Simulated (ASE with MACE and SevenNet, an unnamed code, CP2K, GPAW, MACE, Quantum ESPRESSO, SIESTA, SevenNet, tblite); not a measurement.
## Machine-learned potentials on random rock-salt alloy of NbC and TiC (64 atoms): settings against a plane-wave reference

How do the settings of machine-learned potentials change the result for random rock-salt alloy of NbC and TiC (64 atoms)? A plane-wave run serves as the yardstick.

Program: ASE with MACE and SevenNet. Level of theory: the method is named at each step. Results are calculated unless marked as measured.

## 1. The structure

The cell holds 64 atoms: 20 Ti, 32 C and 12 Nb. Its edges and angles: a = 8.762 Å, b = 8.762 Å, c = 8.762 Å, α = 90.0°, β = 90.0°, γ = 90.0°. It derives from NbC (rock-salt), repeated 2×2×2. Rock-salt NbC, 2 x 2 x 2 conventional cells, 20 of 32 Nb sites given to Ti at random (x = 0.625), lattice by Vegard's rule (a = 4.381 Å); not relaxed, displaced by a Gaussian of 0.02 Å. Then every atom was moved at random, 0.02 Å r.m.s. a Cartesian component.

The yardstick, on the same geometry:

```
method                 : Kohn-Sham DFT, PBE, SSSP efficiency 1.3.0 pseudopotentials, plane waves (Quantum ESPRESSO 7.5); sssp-pbe-1.3.0-efficiency, cutoffs 45/360 Ry, Γ point
r.m.s. force component : 0.5196 eV/Å
longest force          : 2.174 eV/Å
pressure               : 2.944 GPa
time                   : 3.8 min on 2 MPI ranks of Arm Neoverse V1, shared host
CPU time               : 7.6 min
```

## 2. MACE MPA-0 medium potential

Method: machine-learned interatomic potential MACE MPA-0 medium, trained on PBE(+U) plane-wave data.

File run.py:

```python
import numpy as np
from ase.io import read
import mlip  # loads the published weights by name

atoms = read("structure.xyz")
atoms.calc = mlip.calc("mace-mpa-0-medium")
energy = atoms.get_potential_energy()
forces = atoms.get_forces()
print(f"energy {energy:.6f} eV")
print("forces (eV/A)")
for i, (a, f) in enumerate(zip(atoms, forces)):
    print(f"{i:4d} {a.symbol:2s} {f[0]:10.5f} {f[1]:10.5f} {f[2]:10.5f}")
stress = -atoms.get_stress(voigt=False) * 160.21766
print("stress (GPa, compression positive)")
for row in stress:
    print(" ".join(f"{x:10.4f}" for x in row))
```

File structure.xyz:

```xyz
64
Lattice="8.76240 0.00000 0.00000 0.00000 8.76240 0.00000 0.00000 0.00000 8.76240" Properties=species:S:1:pos:R:3 pbc="T T T"
Ti 0.01402 0.02208 0.01910
C 2.21943 0.00105 0.01367
Nb 8.73410 2.17886 2.21733
C 2.20716 2.21908 2.18210
Ti 2.19095 0.01717 2.18052
C 8.74470 0.05012 2.17518
Ti 2.12918 2.22784 8.75776
C 0.01849 2.20050 8.76012
Ti 8.74619 0.00692 4.36613
C 2.22556 0.04740 4.34501
Ti 0.00131 2.23836 6.59581
C 2.20357 2.23336 6.59152
Ti 2.23546 8.74768 6.55173
C 8.73489 0.04802 6.56768
Nb 2.22223 2.20830 4.36026
C 8.74873 2.13846 4.40241
Nb 0.01901 4.40074 8.75986
C 2.18727 4.36683 8.72078
Nb 8.70737 6.56803 2.19262
C 2.18674 6.53316 2.19735
Ti 2.24063 4.42370 2.15213
C 8.73252 4.44035 2.24151
Nb 2.17316 6.55428 8.74873
C 8.75627 6.56321 8.74978
Nb 0.03873 4.35605 4.39023
C 2.16002 4.38602 4.35351
Ti 0.01989 6.60781 6.60264
C 2.20541 6.56146 6.55857
Ti 2.16510 4.39934 6.57049
C 0.07790 4.37612 6.49154
Nb 2.18228 6.60957 4.39373
C 8.72709 6.61088 4.36332
Ti 4.37778 8.73427 8.75635
C 6.59318 8.72954 8.75022
Ti 4.38576 2.14171 2.18341
C 6.54762 2.22328 2.18403
Nb 6.54061 8.73410 2.17754
C 4.38821 0.04627 2.18350
Nb 6.58503 2.19586 8.74286
C 4.34966 2.14679 0.03619
Ti 4.36665 0.02839 4.37550
C 6.54814 0.01604 4.39294
Nb 4.38444 2.19174 6.56637
C 6.54928 2.23362 6.56637
Nb 6.58862 0.02331 6.54709
C 4.37025 8.72595 6.60203
Ti 6.55112 2.15283 4.40582
C 4.36534 2.22320 4.36709
Ti 4.42571 4.39110 0.00131
C 6.56199 4.37910 8.73603
Ti 4.38900 6.58731 2.16826
C 6.56435 6.58854 2.21435
Ti 6.62078 4.37857 2.20252
C 4.43071 4.34606 2.18543
Ti 6.58932 6.54245 0.02453
C 4.37831 6.56348 0.00184
[... 4 atom lines left out ...]
Ti 6.58459 4.38856 6.55489
C 4.34282 4.39023 6.56286
Ti 6.54008 6.62069 4.39277
C 4.37165 6.56978 4.41310
```

Run with:

```bash
$ OMP_NUM_THREADS=1 python run.py > output.txt
```

The log of the run:

```text
energy -617.958079 eV
forces (eV/A)
   0 Ti    0.05150   -0.16941   -0.45808
   1 C    -0.47204    0.32703   -0.26255
   2 Nb    0.38036    0.46620   -0.28468
   3 C    -0.00422   -0.25926   -0.46253
   4 Ti    0.09413   -0.09189   -0.12442
   5 C     0.60893   -0.64280    0.17760
   6 Ti    0.96974   -0.45970    0.10533
   7 C     0.03519   -0.47211   -0.32462
   8 Ti    0.14696    0.08791    0.31206
   9 C    -0.54923   -0.66491    0.44720
  10 Ti    0.21085   -0.71937   -0.39628
  11 C    -0.64487   -0.60194    0.07883
  12 Ti   -0.52719    0.44318    0.35619
  13 C     1.03118   -0.42999    0.06225
  14 Nb   -0.69821   -0.24192    0.24556
  15 C    -0.27693    0.35198    0.24584
  16 Nb   -0.41446   -0.25980   -0.09109
  17 C     0.51604   -0.13122    0.58029
  18 Nb    0.85684    0.57894    0.01869
  19 C     0.48847    0.75303   -0.20840
  20 Ti   -0.26218   -0.52627    0.20531
  21 C     0.63456   -0.90367   -1.06173
  22 Nb    0.41960    0.46951    0.31305
  23 C    -0.40376    0.77746   -0.35187
[...]
56 Nb   -0.19629    1.03732    0.37208
  57 C     0.28684    0.02961   -0.54076
  58 Ti    0.74774   -0.04619   -0.32953
  59 C    -0.26961   -0.73056    0.22049
  60 Ti   -0.14690    0.35384    0.00960
  61 C     0.69790    0.27738    0.52565
  62 Ti    0.06398   -0.47648    0.22430
  63 C     0.39028    0.62082   -0.43683
stress (GPa, compression positive)
    4.9743    -0.0241     0.0263
   -0.0241     4.8538     0.0137
    0.0263     0.0137     4.5368
```

Banners, paths, timers and routine set-up lines are dropped from the logs unmarked, and long logs keep their key lines alone; longer cuts are marked.

Numbers from this run, and their distance from the reference:

```
r.m.s. force component                  : 0.4691 eV/Å
r.m.s. difference of force components   : 206.9 meV/Å
longest difference of force vectors     : 845.1 meV/Å
force difference over r.m.s. force      : 39.81 %
slope of forces against the reference's : 0.8283
correlation of force components         : 0.9174
pressure                                : 4.788 GPa
pressure difference                     : 1.844 GPa
```

Length of the force difference by element (eV/Å):

```
element  atoms  mean  most
      C     32  0.22  0.38
     Nb     12  0.49  0.85
     Ti     20  0.37  0.56
```

Local excerpt of 9 atoms (numbers count through the whole input) about C30, which bears the longest force; x, y, z are measured from there.

```
atom      x      y      z  distance (Å)  bonds     Fx     Fy  Fz (eV/Å)
 C30   0.00   0.00   0.00          0.00      6  -1.29   0.40       1.58
Ti29   2.09   0.02   0.08          2.09      6   0.59  -0.16      -0.06
Nb25  -0.04  -0.02  -2.10          2.10      6  -0.97   0.49      -0.16
Ti11  -0.08  -2.14   0.10          2.14      6   0.21  -0.72      -0.40
Ti27  -0.06   2.23   0.11          2.24      6  -0.32  -0.02      -0.56
Ti61  -2.26   0.01   0.06          2.26      6  -0.15   0.35       0.01
Nb17  -0.06   0.02   2.27          2.27      6  -0.41  -0.26      -0.09
 C26   2.08   0.01  -2.14          2.98      6   0.76   0.29       0.03
 C12   2.13  -2.14   0.10          3.02      6  -0.64  -0.60       0.08
```

Atoms are counted from 1 here, from 0 in the log.

Forces lie 40 % from the reference's.

## 3. MACE MP-0b2 small potential

Method: machine-learned interatomic potential MACE MP-0b2 small, trained on PBE(+U) plane-wave data.

Changes to run.py since step 2:

```diff
@@ -5,3 +5,3 @@
 atoms = read("structure.xyz")
-atoms.calc = mlip.calc("mace-mpa-0-medium")
+atoms.calc = mlip.calc("mace-mp-0b2-small")
 energy = atoms.get_potential_energy()
```

structure.xyz is that of step 2.

The log of the run:

```text
energy -618.271291 eV
forces (eV/A)
   0 Ti    0.31086   -0.09192   -0.51601
   1 C    -0.42014    0.22740   -0.33117
   2 Nb    0.42352    0.47259   -0.26423
   3 C    -0.10927   -0.25115   -0.39044
   4 Ti    0.35028   -0.07441   -0.27291
   5 C     0.47499   -0.56524    0.16891
   6 Ti    0.94642   -0.54885    0.07318
   7 C    -0.01154   -0.28513   -0.13579
   8 Ti    0.32946    0.13190    0.35759
   9 C    -0.53148   -0.65017    0.47950
  10 Ti    0.27685   -0.62365   -0.31430
  11 C    -0.51475   -0.77868    0.03588
  12 Ti   -0.67485    0.47678    0.42079
  13 C     0.89046   -0.41985    0.07601
  14 Nb   -0.63862   -0.38268    0.27214
  15 C    -0.12900    0.52766    0.11995
  16 Nb   -0.42976   -0.28756   -0.20740
  17 C     0.59383   -0.09458    0.53832
  18 Nb    0.81697    0.56017   -0.05971
  19 C     0.41969    0.85088   -0.12834
  20 Ti   -0.12115   -0.64440   -0.02725
  21 C     0.62856   -0.82556   -0.87367
  22 Nb    0.48011    0.49203    0.14556
  23 C    -0.25898    0.58082   -0.24106
[...]
56 Nb   -0.10234    0.94058    0.15895
  57 C     0.27715    0.11484   -0.48956
  58 Ti    0.75742   -0.06958   -0.09833
  59 C    -0.30007   -0.56542    0.26534
  60 Ti    0.00355    0.49368    0.10498
  61 C     0.75554    0.25456    0.44802
  62 Ti   -0.01106   -0.52796    0.26010
  63 C     0.17993    0.41411   -0.48594
stress (GPa, compression positive)
    6.6805    -0.0127    -0.0575
   -0.0127     6.5316    -0.0071
   -0.0575    -0.0071     6.6523
```

Against the reference:

```
r.m.s. force component                  : 0.4391 eV/Å
r.m.s. difference of force components   : 186.8 meV/Å
longest difference of force vectors     : 791.1 meV/Å
force difference over r.m.s. force      : 35.96 %
slope of forces against the reference's : 0.7925
correlation of force components         : 0.9377
pressure                                : 6.622 GPa
pressure difference                     : 3.678 GPa
```

Against the first run (40 %), the force difference from the reference is 36 %.

## 4. SevenNet 0 potential

Method: machine-learned interatomic potential SevenNet 0, trained on PBE(+U) plane-wave data.

Changes to run.py since step 3:

```diff
@@ -5,3 +5,3 @@
 atoms = read("structure.xyz")
-atoms.calc = mlip.calc("mace-mp-0b2-small")
+atoms.calc = mlip.calc("7net-0")
 energy = atoms.get_potential_energy()
```

structure.xyz is that of step 3.

The log of the run:

```text
energy -618.490295 eV
forces (eV/A)
   0 Ti    0.31893   -0.10450   -0.46251
   1 C    -0.40692    0.26210   -0.26376
   2 Nb    0.28119    0.26513   -0.04207
   3 C    -0.06010   -0.15111   -0.32516
   4 Ti    0.18652   -0.01032   -0.18377
   5 C     0.48678   -0.53928    0.10780
   6 Ti    0.77312   -0.42989    0.09223
   7 C    -0.01498   -0.24806   -0.16215
   8 Ti    0.22229    0.11034    0.37955
   9 C    -0.46720   -0.55422    0.38384
  10 Ti    0.29551   -0.60668   -0.38701
  11 C    -0.49308   -0.53094    0.01834
  12 Ti   -0.65229    0.45786    0.32044
  13 C     0.86921   -0.31291    0.04909
  14 Nb   -0.63441   -0.39702    0.16138
  15 C    -0.19066    0.36559    0.13772
  16 Nb   -0.31562   -0.19308   -0.30100
  17 C     0.41769   -0.13617    0.41820
  18 Nb    0.41652    0.61106    0.07792
  19 C     0.32938    0.59440   -0.11366
  20 Ti    0.07573   -0.44667   -0.03238
  21 C     0.53577   -0.71017   -0.93105
  22 Nb    0.43517    0.40742    0.10685
  23 C    -0.27323    0.52600   -0.22398
[...]
56 Nb    0.21665    0.85646    0.01327
  57 C     0.21790    0.03066   -0.43951
  58 Ti    0.74584   -0.15648   -0.16551
  59 C    -0.22751   -0.58512    0.21903
  60 Ti   -0.03946    0.54335   -0.13289
  61 C     0.57739    0.15462    0.38231
  62 Ti   -0.05987   -0.37154    0.37762
  63 C     0.27004    0.45000   -0.39094
stress (GPa, compression positive)
    5.4358     0.0253     0.1453
    0.0253     5.2600    -0.0130
    0.1453    -0.0130     5.2064
```

Compared with the plane-wave run:

```
r.m.s. force component                  : 0.3901 eV/Å
r.m.s. difference of force components   : 192.7 meV/Å
longest difference of force vectors     : 716.1 meV/Å
force difference over r.m.s. force      : 37.09 %
slope of forces against the reference's : 0.7131
correlation of force components         : 0.9497
pressure                                : 5.301 GPa
pressure difference                     : 2.357 GPa
```

Against the first run (40 %), the force difference from the reference is 37 %.

## 5. Side by side

Differences are against the plane-wave reference, forces as r.m.s. over components; share is that over the reference's r.m.s. force, slope the least-squares factor from reference forces to these. Total energies of different programs have different zeros and aren't compared.

```
                        run  Δ force, r.m.s. (meV/Å)  share (%)  slope  Δ pressure (GPa)  cores  CPU time  memory (GiB)
                  reference                        -          -      -                 -      2   7.6 min           1.4
MACE MPA-0 medium potential                      207       39.8  0.828              1.84      1         -             -
MACE MP-0b2 small potential                      187       36.0  0.792              3.68      1         -             -
       SevenNet 0 potential                      193       37.1  0.713              2.36      1         -             -
```

CPU time is summed over cores on a shared host, where runs went side by side, so it is rough. Memory under MPI is the largest rank's times the ranks.

A second geometry, displaced anew (every atom was moved at random, 0.04 Å r.m.s. a Cartesian component), gives an energy difference that all programs can be tested on. The reference puts it at 33.10 meV/atom.

```
                        run  energy less the first geometry's (meV/atom)  error (meV/atom)  force share at the second geometry (%)
MACE MPA-0 medium potential                                        32.27            -0.836                                    29.5
MACE MP-0b2 small potential                                        27.62             -5.48                                    31.6
       SevenNet 0 potential                                        22.23             -10.9                                    37.4
```

## 6. What came out

```json
{"nearest in forces": "MACE MP-0b2 small potential, 36 %"}
```

In words: Machine-learned potentials differ by 36 % (MACE MP-0b2 small potential) to 40 % (MACE MPA-0 medium potential); they were trained on other programs' data. Among those trained on PBE data the slope goes as low as 0.71, which softening far from their training structures can give, though the reference's k-sampling is untested too. The energy difference between the two geometries, 33.1 meV/atom in the reference, is met best by MACE MPA-0 medium potential (-0.836) and worst by SevenNet 0 potential (-10.9). The reference's pressure holds the uncorrected Pulay stress of its 45 Ry basis, so small pressure differences, and their order, may be the reference's own error. Machine-learned potentials mimic data converged in k, so the reference's own k-point error enters their differences. The host structure and its lattice constant were typed by rule, without a check against the phase diagram. The reference's pressure of 2.9 GPa belongs to a cell and atoms that aren't relaxed at this level. The electronic-structure runs sample only Γ, in a cell whose shortest periodic width is 9 Å.

[Also dropped from logs without a mark: logging warnings of Python, and SIESTA's first energy breakdown and zero terms.]

[Logs are printed without paths, hosts, clocks, repeated set-up lines and the standing remarks that a program may print on its own settings, such as how far it seeks lower states.]

[Hosts, paths, dates, database ids (printed as entryN), source tags and the programs' standing remarks are cut or masked in the printed files.]
